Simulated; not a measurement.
# Screened interactions in WO2 (1T sheet)

Aim: U, U′ and J for the W t2g shell of WO2 (1T sheet).

Main program and level: unnamed code; non-magnetic LDA, then constrained RPA, plane waves, PAW.

## 1. The starting structure

The cell holds 3 atoms: 1 W and 2 O. Its edges and angles: a = 2.865 Å, b = 2.865 Å, c = 28.793 Å, α = 90.0°, β = 90.0°, γ = 120.0°. Vacuum lies along c.

The structure was relaxed with LDA. The structure was generated from a model, not taken from a measurement. At the settings of the band run the largest force is still 0.10 eV/Å. The runs that relaxed it are not among those shown. The program's search for lower electronic states was switched off, so nothing shows that the state found is the lowest. Spin-orbit coupling is left out unless a step names it. The default PAW set here is soft_2. Its files were made with PBE. The Coulomb interaction is cut off across the vacuum.

## 2. LDA bands and orbital weights

This step: DFT, LDA, plane waves, PAW.

input.yaml reads:

```yaml
crystal:
  lattice:
    - [0.0, 2.02580621, 2.02580621]
    - [2.02580621, -2.02580621, 0.0]
    - [16.6235821, 16.6235821, -16.6235821]
  atoms:
    - { symbol: W, position: [0.0, 0.0, 0.3211981356] }
    - { symbol: O, position: [0.3333333333, 0.6666666667, 0.3618965553] }
    - { symbol: O, position: [0.6666666667, 0.3333333333, 0.2804997158] }
  periodic: [true, true, false]
kpoints:
  mp_grid: { grid: [12, 12, 1] }
  band_path:
    path:
      - [0.0, 0.0, 0.0]
      - [0.5, 0.0, 0.0]
      - [0.33333333, 0.33333333, 0.0]
      - [0.0, 0.0, 0.0]
    npoints: 10
hamiltonian:
  xc: lda
scf:
  occupations: { method: gaussian, width: 0.08 }
  n_extra_bands: 19
  max_iter: 150
  lower_state_search: "off"
output:
  eigenvalues: true
  forces: true
  stress: true
  fatbands: true
  write_density: true
  write_potential: true
  elf: true
  volumetric_format: npy
```

Run with:

```sh
> dft run input.yaml --threads 4 --pin off --max-ram 14745MiB --backend cpu --events-out ev --progress --plain --runs-dir out
```

Numbers of over 12 decimals in the logs are rounded to 6 here.

The log of the run:

```text
scf.n_extra_bands = 19 over 13 filled bands (N_el = 26.0): the run solves 32 bands
Engine: dft, aarch64-unknown-linux-gnu
Pseudopotentials: kind: paw
Pseudopotential: W, paw, valence charge 14, recommended cutoff 420 eV (normal), W.paw
Pseudopotential: O, paw, valence charge 6, recommended cutoff 420 eV (normal), O.paw
Functional definition: SPW92
  exchange = slater_x
  correlation = pw_c
Crystal: 3 atoms, lattice volume = 204.664 Å³
Basis set: ecut = 420 eV, 4021 PW (Γ)
Bands: 32, of which v1, the nominal top of the filled ones, is band 13 counted from 1 (12 counted from 0)
Symmetry: 12 space group operations
Space group: P-3m1 (ITA 164), of the structure as read, at distance tolerance 5.9e-5 Å
k-points: 19 of 144
Non-local potential: W, projectors of the file, l = 0: 3, l = 1: 2, l = 2: 2, l = 3: 1
Non-local potential: O, projectors of the file, l = 0: 2, l = 1: 2, l = 2: 1
PAW form: soft (Blöchl's): semilocal exchange-correlation on the pseudo side does not see the compensation charge
PAW frozen core: W, regenerated for the run's functional, and the local potential with it (the file was generated under x = pbe(κ = 0.804, μ = 0.219515), c = pbe(β = 0.066725))
PAW frozen core: O, regenerated for the run's functional, and the local potential with it (the file was generated under x = pbe(κ = 0.804, μ = 0.219515), c = pbe(β = 0.066725))
PAW one-centre angular grid: W, 590 points (default); XC on 64 Gauss nodes
PAW one-centre angular grid: O, 110 points (default); XC on 64 Gauss nodes
Initial density: superposition of atomic densities (neutral atoms: chi_scale 0, normalization atom), corrected by the library's trained network
Initial wavefunctions: pseudopotential atomic-orbital guess
Functional: x = slater, c = lda
SCF iter   1: F=—  HF=-11240.163086 eV  |F-HF|=—  |Δ(HF+E_count)|=         —  Δρ=9.88e-3  dr2=2.02e-1  ethr=1.77e-3  ⟨swp⟩=11.9  Hψ=5008  notcnv=0  defer=151
preconditioner: auto → LDOS  [insulator: Δε(μ)=0.100 eV  Ē_g=18.442 eV  σ=0.080 eV  W_gap=0.62  n_scr=16 (ndim 8)  ℏωp=11.0 eV  f_vac=0.814  D(μ)=1.35/eV (n_scr^D=10)  ε∞_Penn≈1.4  β→1.0]
SCF iter   2: F=—  HF=-11240.128128 eV  |F-HF|=—  |Δ(HF+E_count)|=   3.50e-2  Δρ=5.02e-3  dr2=2.33e-2  ethr=7.79e-4  ⟨swp⟩=3.9  Hψ=1188  notcnv=0  defer=268
SCF iter   3: F=—  HF=-11240.125155 eV  |F-HF|=—  |Δ(HF+E_count)|=   2.97e-3  Δρ=1.35e-3  dr2=3.49e-3  ethr=8.98e-5  ⟨swp⟩=3.2  Hψ=783  notcnv=0  defer=268
SCF iter   4: F=—  HF=-11240.125049 eV  |F-HF|=—  |Δ(HF+E_count)|=   1.05e-4  Δρ=3.20e-4  dr2=2.32e-4  ethr=1.34e-5  ⟨swp⟩=3.3  Hψ=707  notcnv=0  defer=268
SCF iter   5: F=—  HF=-11240.125071 eV  |F-HF|=—  |Δ(HF+E_count)|=   2.17e-5  Δρ=4.15e-5  dr2=3.13e-6  ethr=8.93e-7  ⟨swp⟩=3.6  Hψ=706  notcnv=0  defer=268
SCF iter   6: F=—  HF=-11240.125039 eV  |F-HF|=—  |Δ(HF+E_count)|=   3.20e-5  Δρ=6.38e-6  dr2=4.63e-8  ethr=3.85e-10  ⟨swp⟩=35.9  Hψ=10465  notcnv=0
SCF iter   7: F=-11240.125039 eV  HF=-11240.125039 eV  |F-HF|=2.13e-8  |Δ(HF+E_count)|=   2.12e-7  Δρ=1.23e-6  dr2=1.27e-9  ethr=1.78e-10  ⟨swp⟩=15.9  Hψ=4627  notcnv=0
SCF 1 converged in 7 iterations: F = -11240.125039 eV  dr2 = 1.27e-9
  greatest PAW one-centre occupation: 1.000 electrons in one spin orbital (limit 2), on the W atom at site 0 (counted from 0), in its partial waves of l = 0
NSCF: frozen V_eff on 31 k-points
WARN: The output density's exchange-correlation potential varies sharply where the density is thin. Do not read a vacuum level from v_tot or v_xc, or from such a field of the output density. On a cell that repeats whose density bears no net charge and no dipole along the vacuum's axis use v_es (v_loc + v_h of the components); under efield.dipole_correction with no amplitude use v_es + v_field, which holds any externa [...]
SCF converged after 7 iterations
Free energy (F): -11240.125039 eV
Harris-Foulkes:  -11240.125039 eV  (|F-HF|=2.13e-8)
Internal energy: -11240.119530 eV  (E = F + TS)
E sigma→0 (E₀):  -11240.122284 eV
Entropy (-TS):   -0.005509 eV (-1.836 meV/atom)
Fermi energy:    -6.135403 eV
--- Per-component energies (eV) ---
  E_band       = -703.408847
  E_kinetic    = 800.973493
  E_local      = -54150.962873  (includes V_loc(G=0)·N_el)
  E_nonlocal   = 105.489050
  E_hartree    = 26584.451902
  E_xc         = -409.472319
  E_vxc        = -424.586646  (∫ρ·V_xc dr)
  E_paw        = -8603.454197  (= ΣΔE_a)
  E_vpaw       = -203.231286  (= ΣTr[D̂ρ^β])
  E_aug_tail   = 0.004869  (compensation charges beyond the density's cutoff)
  E_ewald      = 24432.373550
  E_core_change = 0.476996  (= ΣΔE_core)
  E_smearing   = -0.005509  (= −TS)
  E_closure    = -0.000000  (closes the sum)
  Σ components = -11240.125039   (vs F -11240.125039, Δ=0.00e0)
--- Forces (eV/Å), atoms counted from 1 ---
  atom   1  W      0.00000000     0.00000000     0.00000000
  atom   2  O      0.05695897     0.05695897    -0.05695897
  atom   3  O     -0.05695897    -0.05695897     0.05695897
  max |Σ_I F_I| component: 2.78e-17 eV/Å
--- 2D stress c σ (N/m, compression-positive) ---
       -0.197782       0.098891      -0.098891
        0.098891      -0.197782      -0.098891
       -0.098891      -0.098891      -0.197782
  P = ½ c Tr σ = -0.2967 N/m
--- Band table (eV; the first three rows and the last of 19) ---
  k-point 0: bands = [... 9 lower, -10.6370, -9.7561, -9.7561, -6.6640, -6.6640, -5.3871, -2.4912, -1.4824 (-1.4824°), ... 15 higher]
  k-point 1: bands = [... 9 lower, -10.4309, -10.2585, -9.9574, -6.6861, -6.4078, -5.3559, -2.1572, -1.7453 (-1.7453°), ... 15 higher]
  k-point 2: bands = [... 9 lower, -11.4010, -10.3442, -10.0515, -6.8692, -5.8253, -5.1965, -2.2259, -1.2685 (-1.2685°), ... 15 higher]
  k-point 18: bands = [... 9 lower, -11.6508, -11.6508, -10.8316, -5.3461, -5.1432, -5.1432, -0.4449, -0.4449, ... 15 higher]
  ° read free of the cell's end (the report's vacuum.weakly_bound_levels)
  °? not known for the slab's own: over its row's bound_up_to_ev there, or no deeper under its free states than its continued_xc_part_ev in size
```

It took 6 s on 4 threads of Arm Neoverse V2, shared host; peak memory 0.5 GiB; 21 s of CPU time.

The electronic bands at the labelled points (eV, zero at the Fermi level):

```tsv
point	band 10	band 11	band 12	band 13	band 14	band 15	band 16	band 17
Γ	-4.50	-3.62	-3.62	-0.53	-0.53	0.75	3.64	4.65
halfway	-6.33	-4.46	-3.84	-1.05	1.00	1.28	4.01	5.13
M	-5.94	-4.34	-4.21	-1.67	2.54	2.71	5.72	5.75
halfway	-5.51	-5.40	-4.44	-0.74	1.84	2.09	5.46	5.88
K	-5.52	-5.52	-4.70	0.79	0.99	0.99	5.69	5.69
halfway	-5.65	-5.40	-3.83	-0.23	-0.03	2.12	4.63	4.63
Γ	-4.50	-3.62	-3.62	-0.53	-0.53	0.75	3.64	4.65
```

Of the projections kept (W 5d, O 2p), the largest for each band there; the rest of the weight can lie on other orbitals:

```tsv
point	band 10	band 11	band 12	band 13	band 14	band 15	band 16	band 17
Γ	O 2p 0.97	O 2p 0.98	O 2p 0.98	W 5d 0.93	W 5d 0.93	W 5d 0.51	W 5d 0.04	W 5d 0.60
M	O 2p 0.94	O 2p 0.95	O 2p 0.97	W 5d 0.62	W 5d 0.99	W 5d 0.80	W 5d 0.58	W 5d 0.64
K	O 2p 0.70	O 2p 0.70	O 2p 0.97	W 5d 0.91	W 5d 0.64	W 5d 0.64	W 5d 0.60	W 5d 0.60
Γ	O 2p 0.97	O 2p 0.98	O 2p 0.98	W 5d 0.93	W 5d 0.93	W 5d 0.51	W 5d 0.04	W 5d 0.60
```

Valence density in the ca plane at fractional y = 0.333, with atoms of O within 0.2 Å of it. It is the smooth field of the valence electrons, not physical close to the nuclei.

Ten steps, logarithmic in the rise over the least value, from '0' (0.0 e/Å³) to '9' (6.8 e/Å³), each cell a mean:
```
00000000000000000125665443332100000000000000
00000000000000000147996433211000000000000000
00000000000000000148997432210000000000000000
00000000000000000147886433221000000000000000
00000000000000000024565444332100000000000000
00000000000000000012344555543200000000000000
00000000000000000001235665553200000000000000
00000000000000000012344555443100000000000000
```
Columns run along c (16.0 Å, from fractional 0.02 to 0.58 of the cell), rows up along a (2.9 Å). Atoms in or near the plane, at fractional coordinates: O at (0.28, 0.67).

ELF in the ca plane at fractional y = 0.333, with atoms of O within 0.2 Å of it. It is the smooth field of the valence electrons, not physical close to the nuclei.

Ten even steps from '0' (0.00) to '9' (0.84), each cell a mean:
```
00000000000000001368985222222100000000000000
00000000000000002699878422100000000000000000
00000000000000002699558522100000000000000000
00000000000000002589887322100000000000000000
00000000000000000258874222233100000000000000
00000000000000000012322332476410000000000000
00000000000000000000113542587520000000000000
00000000000000000013432332466310000000000000
```
Columns run along c (16.0 Å, from fractional 0.02 to 0.58 of the cell), rows up along a (2.9 Å). Atoms in or near the plane, at fractional coordinates: O at (0.28, 0.67).

## 3. Constrained RPA: W t2g, bands v1 to c2, 6×6×1 mesh, medium accuracy

Constrained RPA screens the interaction with every transition except those inside the target bands, which a later many-body model would treat itself.

This step: constrained RPA on LDA, plane waves, PAW.

input.yaml, the sections that differ from step 2:

```yaml
kpoints:
  mp_grid: { grid: [12, 12, 1] }
output:
  crpa:
    kmesh: [6, 6, 1]
    target_bands: [v1, c2]
    projections: [{ species: W, l: d, shell: 5, orbitals: [dxz, dyz, dxy] }]
  local_orbitals:
    kmesh: [12, 12, 1]
    orbitals: [{ species: W, l: d, shell: 5, orbitals: [dxz, dyz, dxy] }]
    window: { bands: [v1, c2] }
    seedname: lo
# crystal, hamiltonian, scf: as in step 2
```

The log of the run:

```text
[...]
Crystal: 3 atoms, lattice volume = 204.664 Å³
Basis set: ecut = 420 eV, 4021 PW (Γ)
Bands: 32, of which v1, the nominal top of the filled ones, is band 13 counted from 1 (12 counted from 0)
Symmetry: 12 space group operations
[...]
k-points: 19 of 144
[...]
SCF iter   1: F=—  HF=-11240.163049 eV  |F-HF|=—  |Δ(HF+E_count)|=         —  Δρ=9.88e-3  dr2=2.02e-1  ethr=1.77e-3  ⟨swp⟩=11.9  Hψ=5008  notcnv=0  defer=151
[...]
SCF iter   6: F=-11240.125039 eV  HF=-11240.125039 eV  |F-HF|=2.15e-7  |Δ(HF+E_count)|=   6.36e-6  Δρ=6.40e-6  dr2=4.72e-8  ethr=3.85e-10  ⟨swp⟩=21.9  Hψ=7685  notcnv=0
SCF 1 converged in 6 iterations: F = -11240.125039 eV  dr2 = 4.72e-8
[...]
NSCF: frozen V_eff on 22 k-points
[...]
cRPA screening: q 1/36
cRPA screening: q 2/36
cRPA screening: q 8/36 (q-point 3)
cRPA screening: q 14/36 (q-point 4)
cRPA screening: q 17/36 (q-point 8)
cRPA screening: q 23/36 (q-point 9)
cRPA screening: q 35/36 (q-point 15)
SCF converged after 6 iterations
Free energy (F): -11240.125039 eV
[...]
Internal energy: -11240.119530 eV  (E = F + TS)
E sigma→0 (E₀):  -11240.122285 eV
Entropy (-TS):   -0.005509 eV (-1.836 meV/atom)
Fermi energy:    -6.135394 eV
[...]
--- Band table (eV; the first three rows and the last of 19) ---
  k-point 0: bands = [... 9 lower, -10.6369, -9.7560, -9.7560, -6.6640, -6.6640, -5.3871, -2.4911, -1.4824, ... 15 higher]
  k-point 1: bands = [... 9 lower, -10.4308, -10.2584, -9.9573, -6.6861, -6.4078, -5.3558, -2.1571, -1.7453, ... 15 higher]
  k-point 2: bands = [... 9 lower, -11.4010, -10.3441, -10.0514, -6.8692, -5.8253, -5.1964, -2.2259, -1.2685, ... 15 higher]
  k-point 18: bands = [... 9 lower, -11.6507, -11.6507, -10.8316, -5.3461, -5.1433, -5.1433, -0.4449, -0.4449, ... 15 higher]
  the weakly bound empty levels are not read free of the cell's end (no_gap_told)
--- cRPA (band scheme, projected local orbitals): target bands 13..15 (1-based), 3 Wannier function(s), 6×6×1 mesh, 30 bands' worth read of 35 solved, ecut_chi 136.0 eV, v(q+G=0) probe_charge, pair densities all_electron ---
  χ-basis size per q: N_G = 729..750
  window electrons = 2.0000, filled by tetrahedron_uncorrected; constrained ε̄⁻¹(q = 0, 0) head = 0.722193; min gauge Gram eig = 0.5087
  Kanamori averages over each shell's own Wannier functions (sites counted from 0, functions from 1):
    Site 0, 5D, 3 of 5 d orbitals (Wannier functions 1, 2, 3; wannier90's mr 2, 3, 5):
      screened: U = 4.1031 eV, U' = 3.5043 eV, J = 0.2802 eV
      screened, to within: U = 1.2e-2 eV, U' = 1.2e-2 eV, J = 5.5e-4 eV
      bare: V = 11.0247 eV, V' = 10.1118 eV, J = 0.3904 eV
  Hermiticity witness max|P − P†| over intra, direct and exchange elements: 6.22e-15 eV (screened), 2.97e-17 eV (bare)
  Reality witness max|Im| over intra, direct and exchange elements: 2.72e-17 eV (screened), 8.41e-17 eV (bare)
```

Wall time 42 s (4 threads); peak memory 1.3 GiB; 2.6 min of CPU time.

Numbers from this step:

| Quantity | Value |
| --- | --- |
| U | 4.103 eV |
| U prime (inter-orbital) | 3.504 eV |
| J | 0.2802 eV |
| bare V | 11.02 eV |
| bare J | 0.3904 eV |
| stated bound on U | 0.01186 eV |
| U over bare V | 0.3722 |
| electrons in the window | 2.000 |
| head of the constrained inverse dielectric matrix | 0.7222 |
| least eigenvalue of the projection's overlap | 0.5087 |
| target functions | 3 |
| bands in the sums | 30 |
| r.m.s. miss of the model bands | 8.31e-4 eV |
| width of the target bands | 4.376 eV |
| weight of the projected orbitals in the window | 0.7407 |

On the W t2g shell, screening brings the on-site interaction from 11.0 eV down to U = 4.10 eV.

Kanamori averages over each shell's functions. Crpa shells, by row:

```tsv
site	element	shell	orbitals	U (eV)	U' (eV)	J (eV)	bare V (eV)	bare V' (eV)	bare J (eV)	bound on U (eV)
1	W	5D	3	4.103	3.504	0.2802	11.02	10.11	0.3904	0.01186
```

Density-density elements U_iijj, eV. U matrix, by row:

```tsv
orbital	W1 dxz	W1 dyz	W1 dxy
W1 dxz	4.103	3.504	3.504
W1 dyz	3.504	4.103	3.504
W1 dxy	3.504	3.504	4.103
```

Exchange elements U_ijji, eV. J matrix, by row:

```tsv
orbital	W1 dxz	W1 dyz	W1 dxy
W1 dxz	-	0.28	0.28
W1 dyz	0.28	-	0.28
W1 dxy	0.28	0.28	-
```

Projected local orbitals of the target window. Electronic bands along the path, in eV, zero at the Fermi level; # counts the bands kept:

```tsv
point	#1	#2	#3
Γ	-0.53	-0.53	0.75
halfway	-1.05	1.00	1.28
M	-1.66	2.54	2.71
halfway	-0.74	1.84	2.09
K	0.79	0.99	0.99
halfway	-0.23	-0.03	2.12
Γ	-0.53	-0.53	0.75
```

The same for Kohn-Sham, solved directly:

```tsv
point	#1	#2	#3
Γ	-0.53	-0.53	0.75
M	-1.67	2.54	2.71
K	0.79	0.99	0.99
Γ	-0.53	-0.53	0.75
```

The first set of electronic bands as a text plot (rows in eV):

```
    2.6 |                 ******               *****
    2.4 |                 **  ****           **
    2.3 |               **      ***
    2.1 |                         **                **
    1.9 |             **           **
    1.7 |                           *      **
    1.5 |           **               *                ***
    1.3 |         ****                **
    1.2 |                               *                **
    1.0 |     ******                     **
    0.8 |*****                           **                ******
    0.6 |       **                      *  **
    0.4 |                                  ****
    0.2 |     **                      **     **
    0.1 |                                      ***    ***
   -0.1 |   **                       *            ****   ****
   -0.3 |                                           *****
   -0.5 |*****                      *                    ********
   -0.7 |     **                   *
   -0.8 |       **
   -1.0 |         **              *
   -1.2 |           **          **
   -1.4 |             **       *
   -1.6 |               *******
         Γ                   M           K                      Γ
```

Onsite levels, by row:

```tsv
orbital	level less Fermi level (eV)
W1 dxz	0.7423
W1 dyz	0.7423
W1 dxy	0.7423
```

Largest distinct elements between sites. Hoppings, by row:

```tsv
from	to	cell	distance (Å)	t (eV)
W1 dxz	W1 dxz	-1 -1 0	2.865	-0.8415
W1 dxy	W1 dxy	1 0 0	2.865	0.2125
W1 dxy	W1 dyz	-1 -1 0	2.865	-0.0763
W1 dxy	W1 dxy	0 2 0	5.73	0.0484
W1 dxy	W1 dxz	0 -1 0	2.865	-0.044
W1 dxy	W1 dxy	0 3 0	8.595	-0.0389
W1 dyz	W1 dyz	-1 1 0	4.962	-0.0341
W1 dxz	W1 dyz	0 -2 0	5.73	-0.0316
W1 dyz	W1 dyz	1 2 0	4.962	0.017
W1 dxy	W1 dxy	1 -2 0	7.58	0.0169
W1 dxy	W1 dyz	-1 -3 0	7.58	-0.0094
W1 dxz	W1 dyz	-2 0 0	5.73	0.0078
```

(Continued in part 2 of 2.)

[Paths, hosts, dates, memory and timing lines, banners, echoed tables and standing remarks are left out of the program output.]

[Logs are printed without paths, hosts, clocks, repeated set-up lines and the standing remarks that a program may print on its own settings, such as how far it seeks lower states.]

[Runs of the session that timed out or met a known fault of the program may be left out.]

[Hosts, paths, dates, database ids (printed as entryN), source tags and the programs' standing remarks are cut or masked in the printed files.]
